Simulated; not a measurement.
# A bimetallic surface: V on Al(110), three quarters in the top layer, both faces, part 6 of 6

Aim: core-level shifts, shell centres and work function of V on Al(110), three quarters in the top layer, both faces.

DFT, PBE, plane-wave PAW, default files, scalar-relativistic.

So far, work function, upper face (eV): step 2 (the clean face) 3.90; step 3 (relaxing the atoms) 3.91; step 4 (layer-resolved bands, DOS and potential) 3.92; step 6 (before relaxation) 3.82.

In doubt: warnings of the run leave room for a lower electronic state, so energies may not be the lowest and differences between runs may mislead.

## Step 7: Maps in the surface zone

Analysers record intensity over the zone at fixed energy, so the same weights are taken on a square grid of wave vectors.

input.yaml reads:

```yaml
crystal:
  lattice:
    - [8.08, 0.0, 0.0]
    - [0.0, 5.713422792, 0.0]
    - [0.0, 0.0, 21.14177849]
  atoms:
    - { symbol: V, position: [-0.0011324328, -0.0002851625, 0.6568471928], spin: 2.0 }
    - { symbol: V, position: [0.5006986078, -0.0001653222, 0.6574128315], spin: 2.0 }
    - { symbol: V, position: [-0.0013789378, 0.4999121051, 0.6560358882], spin: 2.0 }
    - { symbol: Al, position: [0.5001113986, 0.4994827284, 0.6673249373] }
    - { symbol: Al, position: [0.2485833531, 0.2477216757, 0.606420198] }
    - { symbol: Al, position: [0.7511184943, 0.2478789908, 0.6043802129] }
    - { symbol: Al, position: [0.2480083538, 0.752143187, 0.6060542133] }
    - { symbol: Al, position: [0.7507512397, 0.7516164836, 0.6058004949] }
    - { symbol: Al, position: [0.0, 0.0, 0.533780405] }
    - { symbol: Al, position: [0.5, 0.0, 0.533780405] }
    - { symbol: Al, position: [0.0, 0.5, 0.533780405] }
    - { symbol: Al, position: [0.5, 0.5, 0.533780405] }
    - { symbol: Al, position: [0.25, 0.25, 0.466219595] }
    - { symbol: Al, position: [0.75, 0.25, 0.466219595] }
    - { symbol: Al, position: [0.25, 0.75, 0.466219595] }
    - { symbol: Al, position: [0.75, 0.75, 0.466219595] }
    - { symbol: Al, position: [0.0014166469, 0.0022783243, 0.393579802] }
    - { symbol: Al, position: [0.4988815057, 0.0021210092, 0.3956197871] }
    - { symbol: Al, position: [0.0019916462, 0.497856813, 0.3939457867] }
    - { symbol: Al, position: [0.4992487603, 0.4983835164, 0.3941995051] }
    - { symbol: V, position: [0.2511324328, 0.2502851625, 0.3431528072], spin: 2.0 }
    - { symbol: V, position: [0.7493013922, 0.2501653222, 0.3425871685], spin: 2.0 }
    - { symbol: V, position: [0.2513789378, 0.7500878949, 0.3439641118], spin: 2.0 }
    - { symbol: Al, position: [0.7498886014, 0.7505172716, 0.3326750627] }
magnetization:
  spin_polarized: true
kpoints:
  mp_grid: { grid: [6, 8, 1] }
scf:
  occupations: { method: fermi_dirac, width: 0.05 }
  n_extra_bands: 26
hamiltonian:
  xc: pbe
  pseudopotentials: { kind: paw }
output:
  forces: true
  write_potential: true
  volumetric_format: []
  eigenstates:
    kpoints:
      - [0.2459342, -0.2403118, 0.0]
      - [0.3921064, -0.2403118, 0.0]
      - [-0.4617214, -0.2403118, 0.0]
      - [-0.3155492, -0.2403118, 0.0]
      - [-0.1693772, -0.2403118, 0.0]
      - [-0.023205, -0.2403118, 0.0]
      # [... 305 more points ...]
      - [-0.1461722, 0.0, 0.0]
      - [0.0, 0.0, 0.0]
    e_range: [-3.0, 1.5]
    unfold:
      supercell_matrix: [[2, 0, 0], [0, 2, 0], [0, 0, 1]]
      layers:
        axis: 3
        edges: [0.143476, 0.430919, 0.431019, 0.569689, 0.569789, 0.856522]
```

Command:

```sh
> dft run input.yaml --threads 4 --pin off --max-ram 14336MiB --backend cpu --events-out ev --progress --plain --runs-dir out
```

Numbers of over 12 decimals in the logs are rounded to 6 here.

Log:

```text
[...]
Crystal: 24 atoms, lattice volume = 975.999 Å³
Basis set: ecut = 420 eV, 19159 PW (Γ), exchange–correlation on 120×80×288 points (8 copies of the dense FFT grid, shifted against one another)
Bands: 92, of which v1, the nominal top of the filled ones, is band 66 counted from 1 (65 counted from 0)
Symmetry: 2 space group operations
[...]
k-points: 26 of 48
[...]
Starting moments: Σ|m| = 12 μB on 6 of 24 sites
[...]
SCF iter   1: F=—  HF=-27145.555398 eV  |F-HF|=—  |Δ(HF+E_count)|=         —  Δρ=3.02e-2 (↑3.02e-2 ↓2.24e-2)  dr2=4.05e1  dr2_m=4.57e0  M=5.347 μB ∫|m|=6.734 μB  β_m=0.30  ethr=3.10e-3  ⟨swp⟩=9.0  Hψ=23336  notcnv=0  defer=2
[...]
SCF iter  14: F=-27138.790122 eV  HF=-27138.790122 eV  |F-HF|=8.23e-9  |Δ(HF+E_count)|=   1.82e-9  Δρ=9.72e-7 (↑9.72e-7 ↓2.73e-7)  dr2=1.27e-8  dr2_m=2.54e-9  M=13.671 μB ∫|m|=15.248 μB  ethr=4.19e-11  ⟨swp⟩=23.9  Hψ=39600  notcnv=0
SCF 1 converged in 14 iterations: F = -27138.790122 eV  dr2 = 1.27e-8
[...]
SCF converged after 14 iterations
Magnetization: 13.6708 μB (72.8354 up, 59.1646 down)
Absolute magnetization: 15.2554 μB (∫|ρ↑−ρ↓|, with the PAW one-centre terms)
[...]
Per-site moments (μB) at R_I (Å): [(1.753080, 1.073270), (1.994025, 1.078199), (1.644458, 1.066198), (-0.039580, 1.156287), (-0.016955, 1.108047), (-0.016411, 1.110539), (-0.014790, 1.107339), (-0.012355, 1.106326), (-0.011249, 1.073270), (-0.00569112, 1.078199), (0.00259912, 1.066198), (0.024094, 1.164640), (-0.011249, 1.073270), (-0.00569112, 1.078199), (0.00259912, 1.066198), (0.024094, 1.164640), (-0.016955, 1.108047), (-0.016411, 1.110539), (-0.014790, 1.107339), (-0.012355, 1.106326), (1.753080, 1.073270), (1.994025, 1.078199), (1.644458, 1.066198), (-0.039580, 1.156287)]
Free energy (F): -27138.790122 eV
[...]
Internal energy: -27138.628446 eV  (E = F + TS)
E sigma→0 (E₀):  -27138.709284 eV
Entropy (-TS):   -0.161676 eV (-6.736 meV/atom)
Fermi energy:    1.476622 eV
[...]
--- Forces (eV/Å), atoms counted from 1 ---
  atom   1  V      0.00053925    -0.00112089     0.01953470
  atom   2  V      0.00449941     0.00059372     0.00557429
  atom   3  V      0.00275452    -0.00910425     0.01581636
  atom   4  Al    -0.00391305    -0.00393816    -0.01237823
  atom   5  Al     0.00398391    -0.00099195    -0.00218683
  atom   6  Al    -0.00003191    -0.00866345    -0.00471883
  atom   7  Al     0.00067192     0.00010424     0.00947521
  atom   8  Al    -0.00793154     0.00516144    -0.00687922
  atom   9  Al     0.01263600     0.03715624    -0.13478457
  atom  10  Al    -0.00395952     0.02779222    -0.01721822
  atom  11  Al     0.00261285    -0.03580043    -0.06212126
  atom  12  Al     0.01282308    -0.02865112     0.02704696
  atom  13  Al    -0.01263600    -0.03715624     0.13478457
  atom  14  Al     0.00395952    -0.02779222     0.01721822
  atom  15  Al    -0.00261285     0.03580043     0.06212126
  atom  16  Al    -0.01282308     0.02865112    -0.02704696
  atom  17  Al    -0.00398391     0.00099195     0.00218683
  atom  18  Al     0.00003191     0.00866345     0.00471883
  atom  19  Al    -0.00067192    -0.00010424    -0.00947521
  atom  20  Al     0.00793154    -0.00516144     0.00687922
  atom  21  V     -0.00053925     0.00112089    -0.01953470
  atom  22  V     -0.00449941    -0.00059372    -0.00557429
  atom  23  V     -0.00275452     0.00910425    -0.01581636
  atom  24  Al     0.00391305     0.00393816     0.01237823
  max |Σ_I F_I| component: 8.67e-19 eV/Å
--- Band table (eV; the first three rows and the last of 52) ---
  k-point 0 ↑: bands = [... 62 lower, 0.6071, 0.6426, 0.6485, 0.8690, 0.8729, 1.0890, 1.2192, 1.3225, ... 22 higher]
  k-point 1 ↑: bands = [... 62 lower, 0.6812, 0.7062, 0.7220, 0.9083, 0.9756, 1.1362, 1.2006, 1.2959, ... 22 higher]
  k-point 2 ↑: bands = [... 62 lower, 0.7503, 0.7891, 0.8942, 0.9844, 1.0686, 1.1432, 1.1677, 1.2338, ... 22 higher]
  k-point 25 ↓: bands = [... 62 lower, 1.8803, 1.9478, 2.0702, 2.2204, 2.2357, 2.3627, 2.3913, 2.4018, ... 22 higher]
```

Run time: 23 min. Hardware: 4 threads of Arm Neoverse V1, shared host; peak memory 11 GiB; 90 min of CPU time.

Numbers from this step:

* free energy: -27138.7901 eV
* energy at zero smearing: -27138.7093 eV
* smearing term TS: 0.1617 eV
* Fermi energy: 1.477 eV
* magnetization: 13.67 μB
* absolute magnetization: 15.26 μB
* work function, upper face: 3.916 eV
* work function, lower face: 3.916 eV

A(k, E = +0.00 eV), top over kx and ky. Zero: Fermi level; centre [0, 0, 0]; axes [1, 0, 0], [0, 1, 0].

Values in eV⁻¹, 12 rows by 16 columns, each cell a mean:
```
2.11 2.36 2.36 2.68 2.48 2.26 2.10 1.96 2.07 2.23 2.29 2.44 2.67 2.33 2.29 2.03
2.08 2.57 2.40 2.91 2.56 2.49 2.23 2.29 2.24 2.24 2.46 2.53 2.93 2.41 2.60 2.08
1.76 1.84 2.28 2.83 2.38 1.89 1.95 2.01 1.89 1.86 1.93 2.41 2.78 2.22 1.90 1.89
1.92 1.59 2.30 2.83 2.30 1.54 1.58 1.83 2.12 1.79 1.70 2.42 2.84 2.19 1.43 1.68
1.62 1.43 1.99 2.38 2.27 1.55 1.48 1.78 1.97 1.50 1.48 2.12 2.41 2.16 1.45 1.60
1.93 1.92 1.70 2.19 1.74 1.86 1.98 1.73 1.73 1.90 1.82 1.76 2.17 1.65 1.92 2.11
2.11 1.92 1.65 2.17 1.76 1.82 1.90 1.73 1.73 1.98 1.86 1.74 2.19 1.70 1.92 1.93
1.60 1.45 2.16 2.41 2.12 1.48 1.50 1.97 1.78 1.48 1.55 2.27 2.38 1.99 1.43 1.62
1.68 1.43 2.19 2.84 2.42 1.70 1.79 2.12 1.83 1.58 1.54 2.30 2.83 2.30 1.59 1.92
1.89 1.90 2.22 2.78 2.41 1.93 1.86 1.89 2.01 1.95 1.89 2.38 2.83 2.28 1.84 1.76
2.08 2.60 2.41 2.93 2.53 2.46 2.24 2.24 2.29 2.23 2.49 2.56 2.91 2.40 2.57 2.08
2.03 2.29 2.33 2.67 2.44 2.29 2.23 2.07 1.96 2.10 2.26 2.48 2.68 2.36 2.36 2.11
```
Columns: kx (Å⁻¹) from -1.36 to 1.36; rows upwards: ky (Å⁻¹) from -1.36 to 1.36.

A(k, E = -0.50 eV), top over kx and ky. Zero: Fermi level; centre [0, 0, 0]; axes [1, 0, 0], [0, 1, 0].

Values in eV⁻¹, 12 rows by 16 columns, each cell a mean:
```
1.92 2.02 2.04 2.31 2.15 1.94 2.04 2.37 2.27 1.91 2.04 2.22 2.34 2.00 1.91 2.13
2.48 2.23 2.20 2.11 2.27 2.17 2.40 2.29 2.31 2.42 2.06 2.25 2.09 2.26 2.22 2.46
2.12 2.05 2.09 2.35 2.26 2.29 1.93 2.44 2.45 2.03 2.12 2.15 2.30 2.16 2.19 1.94
2.16 2.67 2.25 1.87 2.13 2.69 2.29 2.09 2.12 2.29 2.68 2.05 1.92 2.31 2.66 2.12
2.46 2.69 2.30 1.99 2.08 2.47 2.51 2.21 2.39 2.60 2.64 2.23 1.96 2.15 2.57 2.38
1.72 1.75 1.85 1.35 1.65 1.75 1.72 1.92 1.92 1.72 1.81 1.71 1.32 1.77 1.73 1.80
1.80 1.73 1.77 1.32 1.71 1.81 1.72 1.92 1.92 1.72 1.75 1.65 1.35 1.85 1.75 1.72
2.38 2.57 2.15 1.96 2.23 2.64 2.60 2.39 2.21 2.51 2.47 2.08 1.99 2.30 2.69 2.46
2.12 2.66 2.31 1.92 2.05 2.68 2.29 2.12 2.09 2.29 2.69 2.13 1.87 2.25 2.67 2.16
1.94 2.19 2.16 2.30 2.15 2.12 2.03 2.45 2.44 1.93 2.29 2.26 2.35 2.09 2.05 2.12
2.46 2.22 2.26 2.09 2.25 2.06 2.42 2.31 2.29 2.40 2.17 2.27 2.11 2.20 2.23 2.48
2.13 1.91 2.00 2.34 2.22 2.04 1.91 2.27 2.37 2.04 1.94 2.15 2.31 2.04 2.02 1.92
```
Columns: kx (Å⁻¹) from -1.36 to 1.36; rows upwards: ky (Å⁻¹) from -1.36 to 1.36.

Levels are drawn here with a half width of 0.1 eV, so heights of A(k,E) don't compare between steps with other widths.

In the map at +0.00 eV the intensity peaks 1.30 Å⁻¹ from the map's centre (the map runs past the first zone), and 100 % of the points pass 30 % of that peak; the grid step of 0.11 Å⁻¹ is coarse against sharp contours.

## Step 8: Results

* work function: 3.92 eV
* change from the clean face: +0.02 eV
* V 3d centre of the filled part above −10 eV, from the plotted curve, layer 1: -1.23 eV

**Reading.** The Fermi level of V on Al(110), three quarters in the top layer, both faces lies 3.92 eV below the vacuum, a change of +0.02 eV from the clean face. Only the strongest levels a point were stored, too few to count surface states. A full set of core levels wasn't obtained: the run with holes didn't end in its time. At 21.2 eV the valence spectrum has its highest listed peak within 10.8 eV at 0.8 eV (V 3d). At 1486.7 eV the valence spectrum has its highest listed peaks within 11.8 eV at 0.8 eV (V 3d), 3.8 eV (Al 3s), 4.8 eV (Al 3s) and 5.3 eV (Al 3s). The shell named is the one with most of the intensity, cross sections included, not always the one with most states there. In the main run, from 1486.7 eV towards hard X-rays the Al 3s share grows by 26 points, as its cross section falls more slowly with photon energy than those of the shells it gains on. With the starting positions, the work function moves from 3.92 to 3.82 eV. The state is magnetic, reached from one typed start; no other magnetic start was tried. The slab's own atoms span 7.1 Å, so bulk bands appear as a few quantum-well levels, and states of the two faces can mix.

[Logs are printed without paths, hosts, clocks, repeated set-up lines and the standing remarks that a program may print on its own settings, such as how far it seeks lower states.]

[Hosts, paths, dates, database ids (printed as entryN), source tags and the programs' standing remarks are cut or masked in the printed files.]

[Maps of the electrostatic potential energy from the program leave out the sawtooth potential of an applied field or a dipole correction, so their vacuum need not be flat; work functions include it.]
